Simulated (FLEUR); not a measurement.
# MnCuO2 (Crednerite): parallel and opposed starts

Aim: find out whether MnCuO2 (Crednerite) carries moments, and which collinear order costs least.

Method: PBEsol with U = 6.9 eV, J = 0.9 eV on Cu d and U = 4.9 eV, J = 0.9 eV on Mn d; all-electron FLAPW, Dirac cores, scalar-relativistic bands, in FLEUR MaX-R8.1.

The database entry behind the starting cell differs from later determinations by our own check (a about 1 % short, old inner coordinates), so it need not match the best structure at ambient conditions.

## (1) The structure

It takes space group C2/m (No. 12, monoclinic). The conventional cell has a = 5.530 Å, b = 2.884 Å, c = 5.898 Å, α = 90.00°, β = 104.60°, γ = 90.00°. Mn has 6 O at 1.79 to 2.24 Å nearest. Nearest to Cu lie 2 O at 2.04 Å. Nearest to O lie 3 Mn at 1.79 to 2.24 Å and 1 Cu at 2.04 Å. Farther neighbours and most contacts between anions are not listed.

## (2) Start 1: ferro ++

The parallel start is the test of whether parallel moments hold. A Hubbard U acts on the open shell, since semilocal functionals spread its electrons too much.

inpgen writes inp.xml from crystal.txt; cutoffs, mixing, functional, smearing and local orbitals are then set in the file. The k list default-1 (kpts.xml, not shown) is a Γ-centred 8×8×4 mesh; where the ranks do not divide the number of points, some are split in two of half the weight. The seed on Cu dies away in this run, so the pattern is judged on the other seeded atoms.

Input file inp.xml:

```
<?xml version="1.0" encoding="UTF-8" standalone="no"?>
<fleurInput fleurInputVersion="0.39">
   <comment>
      MnCuO2
   </comment>
   <calculationSetup>
      <cutoffs Kmax="4.4" Gmax="13.2" GmaxXC="13.2" numbands="0"/>
      <scfLoop itmax="130" minDistance="0.0001" maxIterBroyd="15" imix="Anderson" alpha="0.05" precondParam="0.0" spinf="2.0" sdNocoIR="T"/>
      <coreElectrons ctail="T" frcor="F" kcrel="0" coretail_lmax="0"/>
      <xcFunctional name="PBEs" relativisticCorrections="F"/>
      <magnetism jspins="2"/>
      <soc l_soc="F" theta="0.0" phi="0.0" spav="F"/>
      <expertModes spex="0" secvar="F"/>
      <geometryOptimization l_f="F" forcealpha="1.0" forcemix="BFGS" epsdisp="0.00001" epsforce="0.00001"/>
      <ldaU l_linMix="F" mixParam="0.05" spinf="1.0"/>
   </calculationSetup>
   <cell>
      <bzIntegration valenceElectrons="38.0" mode="hist" fermiSmearingEnergy="0.00293995">
         <kPointListSelection listName="default-1"/>
         <xi:include xmlns:xi="http://www.w3.org/2001/XInclude" href="kpts.xml"> </xi:include>
      </bzIntegration>
      <xi:include xmlns:xi="http://www.w3.org/2001/XInclude" href="sym.xml"> </xi:include>
      <bulkLattice scale="1.0">
         <bravaisMatrix>
            <row-1>    5.2250927345190004    -2.7249850716731996     0.0000000000000000</row-1>
            <row-2>    5.2250927345190004     2.7249850716731996     0.0000000000000000</row-2>
            <row-3>   -2.8094654196139293     0.0000000000000000    10.7857038621951915</row-3>
         </bravaisMatrix>
      </bulkLattice>
   </cell>
   <atomSpecies>
      <species name="Manganese 4.501" element="Mn" atomicNumber="25">
         <mtSphere radius="2.11" gridPoints="697" logIncrement="0.017"/>
         <atomicCutoffs lmax="8" lnonsphr="6"/>
         <electronConfig flipSpins="F">
            <coreConfig>(1s1/2) (2s1/2) (2p1/2) (2p3/2)</coreConfig>
            <valenceConfig>(3s1/2) (3p1/2) (3p3/2) (4s1/2) (3d3/2) (3d5/2)</valenceConfig>
            <stateOccupation state="(3d3/2)" spinUp="1.7505" spinDown="0.2495"/>
            <stateOccupation state="(3d5/2)" spinUp="3.0" spinDown="0.0"/>
         </electronConfig>
         <energyParameters s="4" p="4" d="3" f="4"/>
         <ldaU l="2" U="4.9" J="0.9" l_amf="F"/>
         <lo type="SCLO" l="0" n="3" eDeriv="0"/>
         <lo type="SCLO" l="1" n="3" eDeriv="0"/>
      </species>
      <species name="Copper (Cu1.000" element="Cu" atomicNumber="29">
         <mtSphere radius="2.57" gridPoints="849" logIncrement="0.015"/>
         <atomicCutoffs lmax="10" lnonsphr="8"/>
         <electronConfig flipSpins="F">
            <coreConfig>(1s1/2) (2s1/2) (2p1/2) (2p3/2) (3s1/2) (3p1/2) (3p3/2)</coreConfig>
            <valenceConfig>(4s1/2) (3d3/2) (3d5/2)</valenceConfig>
            <stateOccupation state="(4s1/2)" spinUp="1.0" spinDown="0.0"/>
         </electronConfig>
         <energyParameters s="4" p="4" d="3" f="4"/>
         <ldaU l="2" U="6.9" J="0.9" l_amf="F"/>
      </species>
      <species name="Oxygen (O)" element="O" atomicNumber="8">
         <mtSphere radius="1.19" gridPoints="395" logIncrement="0.026"/>
         <atomicCutoffs lmax="6" lnonsphr="4"/>
         <electronConfig flipSpins="F">
            <coreConfig>(1s1/2)</coreConfig>
            <valenceConfig>(2s1/2) (2p1/2) (2p3/2)</valenceConfig>
            <stateOccupation state="(2p1/2)" spinUp="0.666667" spinDown="0.666667"/>
            <stateOccupation state="(2p3/2)" spinUp="1.333333" spinDown="1.333333"/>
         </electronConfig>
         <energyParameters s="2" p="2" d="3" f="4"/>
      </species>
   </atomSpecies>
   <atomGroups>
      <atomGroup species="Manganese 4.501">
         <relPos label="                   1">.0000000000 .0000000000 .0000000000</relPos>
         <force calculate="T" relaxXYZ="TTT"/>
      </atomGroup>
      <atomGroup species="Copper (Cu1.000">
         <relPos label="                   2">1.000/2.000 1.000/2.000 1.000/2.000</relPos>
         <force calculate="T" relaxXYZ="TTT"/>
      </atomGroup>
      <atomGroup species="Oxygen (O)">
         <relPos label="                   3">.4160000000 .4160000000 .1430000000</relPos>
         <relPos label="                   4">-.4160000000 -.4160000000 -.1430000000</relPos>
         <force calculate="T" relaxXYZ="TTT"/>
      </atomGroup>
   </atomGroups>
   <output dos="F" band="F" slice="F">
      <bandDOS minEnergy="-.5*Htr" maxEnergy="0.5*Htr" sigma="0.015" storeEVData="T"/>
      <plotting iplot="0" polar="F">
         <plot TwoD="T" vec1="  1.0  0.0  0.0" vec2="  0.0  1.0  0.0" vec3="  0.0  0.0  1.0" zero="  0.0  0.0  0.0" file="plot"/>
      </plotting>
      <moessbauerParams electricFieldGradient="F" isomerShift="F" coreHyperfine="F" valenceHyperfine="F"/>
   </output>
</fleurInput>
```

Input file crystal.txt:

```
MnCuO2
&input film=F cartesian=F /
2.76500000000  -1.44200000000  0.00000000000
2.76500000000  1.44200000000  0.00000000000
-1.48670507490  0.00000000000  5.70754868750
1.8897261246
1.0 1.0 1.0

4
25 0.00000000000  0.00000000000  0.00000000000 : 4.501
29 0.50000000000  0.50000000000  0.50000000000 : 1.000
8 0.41600000000  0.41600000000  0.14300000000
8 0.58400000000  0.58400000000  0.85700000000

&kpt div1=8 div2=8 div3=4 gamma=T /
```

Launch:

```bash
OMP_NUM_THREADS=1 inpgen -f crystal.txt > inpgen.log  # inp.xml is then edited as shown
OMP_NUM_THREADS=1 mpirun -n 4 fleur_MPI > fleur.log
```

The program printed:

```text
Welcome to FLEUR        (www.flapw.de)
      MaX-Release 8.1          (www.max-centre.eu)

 ========== k-point set info ==========
 Selected k-point list: default-1
 k-point list type: mesh
 0 x 0 x 0
 Number of k points: 80

 ------------Calculation Setup---------------------------
 Number of MPI-tasks      :            4
 Number of PE/node        :            4
 Number of OMP-threads    :            1
 k-points in parallel     :            4
 pe's per k-point         :            1
 No of k-point loops      :           20
 Eigenvalue solver        :       lapack
 Number of basis functions:          478
 Approximate size of matrices (H+S) per k-point:         0.003 GB
 --------------------------------------------------------
 no density matrix found ... skipping LDA+U
 Reset of history
 Iteration:     1   Distance:     110.97403053 me/bohr^3
 Iteration:     2   Distance:      32.56615289 me/bohr^3
 Iteration:     3   Distance:      25.76171526 me/bohr^3
 Iteration:     4   Distance:      18.36174608 me/bohr^3
 Iteration:     5   Distance:      34.00300995 me/bohr^3
 Iteration:     6   Distance:      10.11275000 me/bohr^3
 Iteration:     7   Distance:       8.44735202 me/bohr^3
 Iteration:     8   Distance:       3.81506704 me/bohr^3
 Iteration:     9   Distance:       3.36763581 me/bohr^3
 Iteration:    10   Distance:       2.44388972 me/bohr^3
 Iteration:    11   Distance:       2.21686632 me/bohr^3
 Iteration:    12   Distance:       1.67299502 me/bohr^3
 Iteration:    13   Distance:       1.20547904 me/bohr^3
 Iteration:    14   Distance:       0.73491244 me/bohr^3
 Iteration:    15   Distance:       0.40888636 me/bohr^3
 Iteration:    16   Distance:       0.09098791 me/bohr^3
 Iteration:    17   Distance:       0.08821401 me/bohr^3
 Iteration:    18   Distance:       0.06521310 me/bohr^3
 Iteration:    19   Distance:       0.02358483 me/bohr^3
 Iteration:    20   Distance:       0.01239671 me/bohr^3
 Iteration:    21   Distance:       0.00820983 me/bohr^3
 Iteration:    22   Distance:       0.00520948 me/bohr^3
 Iteration:    23   Distance:       0.00163649 me/bohr^3
 Iteration:    24   Distance:       0.00078241 me/bohr^3
 Iteration:    25   Distance:       0.00084296 me/bohr^3
 Iteration:    26   Distance:       0.00024046 me/bohr^3
 Iteration:    27   Distance:       0.00008350 me/bohr^3

 ********************************************************************
 Run finished successfully
 Stop message:
   all done
 ********************************************************************

--- out.xml (last complete iteration) ---
<iteration numberForCurrentRun="   27" overallNumber="   27">
         [... left out ...]
         <bandgap value="0.0116721046" units="eV"/>
         <sumValenceSingleParticleEnergies value="-11.7826678213" units="Htr"/>
         <FermiEnergy value="0.3193229822" units="Htr"/>
         <valenceDensity>
            <mtCharges spin="1">
               <mtCharge atomType="1" total="8.5003770" s="1.1474322" p="3.1728509" d="4.1101709" f="0.0520159"/>
               <mtCharge atomType="2" total="5.2638223" s="0.2384603" p="0.1670509" d="4.8116660" f="0.0292229"/>
               <mtCharge atomType="3" total="1.8456581" s="0.5731452" p="1.2690618" d="0.0030298" f="0.0003529"/>
            </mtCharges>
            <mtCharges spin="2">
               <mtCharge atomType="1" total="4.9134224" s="1.1077728" p="3.1478544" d="0.5887754" f="0.0504972"/>
               <mtCharge atomType="2" total="5.2161005" s="0.2156963" p="0.1530398" d="4.8036277" f="0.0273570"/>
               <mtCharge atomType="3" total="1.7994902" s="0.5671282" p="1.2307355" d="0.0014561" f="0.0001404"/>
            </mtCharges>
            <spinDependentCharge spin="1" total="20.9898275" interstitial="3.5343119" mtSpheres="17.4555156"/>
            <spinDependentCharge spin="2" total="17.0101725" interstitial="3.2816692" mtSpheres="13.7285033"/>
            <totalCharge value="38.0000000000"/>
         </valenceDensity>
         [... left out ...]
         <allElectronCharges>
            <spinDependentCharge spin="1" total="36.9898274" interstitial="3.5350536" mtSpheres="33.4547738"/>
            <spinDependentCharge spin="2" total="33.0101725" interstitial="3.2824081" mtSpheres="29.7277644"/>
            <totalCharge value="69.9999999814"/>
         </allElectronCharges>
         <magneticMomentsInMTSpheres units="muBohr">
            <globalMagMoment atomType="1" vec="0.00000   0.00000   3.58695"/>
            <localMagMoment atomType="1" vec="0.00000   0.00000   3.58695"/>
            <globalMagMoment atomType="2" vec="0.00000   0.00000   0.04772"/>
            <localMagMoment atomType="2" vec="0.00000   0.00000   0.04772"/>
            <globalMagMoment atomType="3" vec="0.00000   0.00000   0.04617"/>
            <localMagMoment atomType="3" vec="0.00000   0.00000   0.04617"/>
         </magneticMomentsInMTSpheres>
         <moessbauerParams unitsHFF="kG" unitsIS="e/bohr^3" unitsEFG="Htr/bohr^2">
         </moessbauerParams>
         <totalEnergy value="    -2961.0312072672" units="Htr">
            <sumOfEigenvalues value="    -1690.7844812047">
               <coreElectrons value="-1679.0018133833"/>
               <valenceElectrons value="-11.7826678213"/>
            </sumOfEigenvalues>
            <densityCoulombPotentialIntegral value="-4517.8830346608"/>
            <densityEffectivePotentialIntegral value="-4693.5038495275"/>
            <chargeDenXCDenIntegral value="-134.1610751960"/>
            <FockExchangeEnergyValence value="0.0000000000"/>
            <FockExchangeEnergyCore value="0.0000000000"/>
            <atomTypeDependentContributions atomType="1">
               <electronNucleiInteractionDifferentMTs value="1378.2429169915"/>
               <MadelungTerm value="-11.4129699485"/>
            </atomTypeDependentContributions>
            <atomTypeDependentContributions atomType="2">
               <electronNucleiInteractionDifferentMTs value="1992.0919572635"/>
               <MadelungTerm value="-8.2704707736"/>
            </atomTypeDependentContributions>
            <atomTypeDependentContributions atomType="3">
               <electronNucleiInteractionDifferentMTs value="166.8780315498"/>
               <MadelungTerm value="-15.0482732439"/>
            </atomTypeDependentContributions>
            <dftUCorrection value="-1.2966367073"/>
            <tkbTimesEntropy value="0.0001258412"/>
            <freeEnergy value="-2961.0313331084"/>
            <extrapolationTo0K value="-2961.0312701878"/>
         </totalEnergy>
         <ldaUDensityMatrix>
            <densityMatrixFor spin="1" atomType="1" uIndex="1" l="2" U="4.90000000" J="0.90000000">
               (+0.83292,+0.00000) (+0.12121,+0.00000) (-0.00300,+0.00000) (+0.12635,+0.00000) (+0.09444,+0.00000)
               (+0.12121,+0.00000) (+0.76117,+0.00000) (-0.00717,+0.00000) (-0.16312,+0.00000) (-0.12635,+0.00000)
               (-0.00300,+0.00000) (-0.00717,+0.00000) (+0.92201,+0.00000) (+0.00717,+0.00000) (-0.00300,+0.00000)
               (+0.12635,+0.00000) (-0.16312,+0.00000) (+0.00717,+0.00000) (+0.76117,+0.00000) (-0.12121,+0.00000)
               (+0.09444,+0.00000) (-0.12635,+0.00000) (-0.00300,+0.00000) (-0.12121,+0.00000) (+0.83292,+0.00000)
            </densityMatrixFor>
            <densityMatrixFor spin="1" atomType="2" uIndex="2" l="2" U="6.90000000" J="0.90000000">
               (+0.96241,+0.00000) (-0.00074,+0.00000) (-0.00179,+0.00000) (-0.00019,+0.00000) (-0.00055,+0.00000)
               (-0.00074,+0.00000) (+0.97829,+0.00000) (+0.00299,+0.00000) (-0.00154,+0.00000) (+0.00019,+0.00000)
               (-0.00179,+0.00000) (+0.00299,+0.00000) (+0.93025,+0.00000) (-0.00299,+0.00000) (-0.00179,+0.00000)
               (-0.00019,+0.00000) (-0.00154,+0.00000) (-0.00299,+0.00000) (+0.97829,+0.00000) (+0.00074,+0.00000)
               (-0.00055,+0.00000) (+0.00019,+0.00000) (-0.00179,+0.00000) (+0.00074,+0.00000) (+0.96241,+0.00000)
            </densityMatrixFor>
            <densityMatrixFor spin="2" atomType="1" uIndex="1" l="2" U="4.90000000" J="0.90000000">
               (+0.12616,+0.00000) (-0.04331,+0.00000) (+0.00964,+0.00000) (-0.07487,+0.00000) (-0.02352,+0.00000)
               (-0.04331,+0.00000) (+0.14286,+0.00000) (+0.00094,+0.00000) (+0.06931,+0.00000) (+0.07487,+0.00000)
               (+0.00964,+0.00000) (+0.00094,+0.00000) (+0.05074,+0.00000) (-0.00094,+0.00000) (+0.00964,+0.00000)
               (-0.07487,+0.00000) (+0.06931,+0.00000) (-0.00094,+0.00000) (+0.14286,+0.00000) (+0.04331,+0.00000)
               (-0.02352,+0.00000) (+0.07487,+0.00000) (+0.00964,+0.00000) (+0.04331,+0.00000) (+0.12616,+0.00000)
            </densityMatrixFor>
            <densityMatrixFor spin="2" atomType="2" uIndex="2" l="2" U="6.90000000" J="0.90000000">
               (+0.96201,+0.00000) (+0.00002,+0.00000) (-0.00086,+0.00000) (+0.00032,+0.00000) (-0.00053,+0.00000)
               (+0.00002,+0.00000) (+0.97766,+0.00000) (+0.00026,+0.00000) (-0.00111,+0.00000) (-0.00032,+0.00000)
               (-0.00086,+0.00000) (+0.00026,+0.00000) (+0.92429,+0.00000) (-0.00026,+0.00000) (-0.00086,+0.00000)
               (+0.00032,+0.00000) (-0.00111,+0.00000) (-0.00026,+0.00000) (+0.97766,+0.00000) (-0.00002,+0.00000)
               (-0.00053,+0.00000) (-0.00032,+0.00000) (-0.00086,+0.00000) (-0.00002,+0.00000) (+0.96201,+0.00000)
            </densityMatrixFor>
         </ldaUDensityMatrix>
         <ldaUDensityMatrixConvergence>
            <distance spin="1" distance="0.000003"/>
            <distance spin="2" distance="0.000003"/>
         </ldaUDensityMatrixConvergence>
         <densityConvergence units="me/bohr^3">
            <chargeDensity spin="1" distance="0.0000400937"/>
            <chargeDensity spin="2" distance="0.0000593478"/>
            <overallChargeDensity distance="0.0000573317"/>
            <spinDensity distance="0.0000835009"/>
         </densityConvergence>
      </iteration>
```

Elapsed: 83 s, on 4 MPI ranks of Intel Xeon Platinum 8375C at 2.90GHz (Ice Lake), shared host; peak memory 0.4 GiB; 5.5 min of CPU time.

Spin moment in the muffin-tin sphere by atom:

```tsv
atom	spin moment in the muffin-tin sphere (μB)
Mn1	3.59
Cu2	0.05
O3	0.05
O4	0.05
```

Numbers from this step:

* free energy: -80573.7673 eV
* program's band gap on this mesh (in a metal only a level spacing): 0.01167 eV
* magnetization: 3.980 μB
* final state: ferromagnetic

After 27 cycles the largest moment stands at 3.59 μB.

[end of part 1 of 2]

[Logs and program files are shortened in this print: banners, set-up blocks, solver, clock and traceback lines can be left out without a mark of their own.]

[Logs are printed without paths, hosts, clocks, repeated set-up lines and the standing remarks that a program may print on its own settings, such as how far it seeks lower states.]

[Hosts, paths, dates, database ids (printed as entryN), source tags and the programs' standing remarks are cut or masked in the printed files.]

[Where a cell is said to come from a database of computed structures, the database is the Materials Project.]
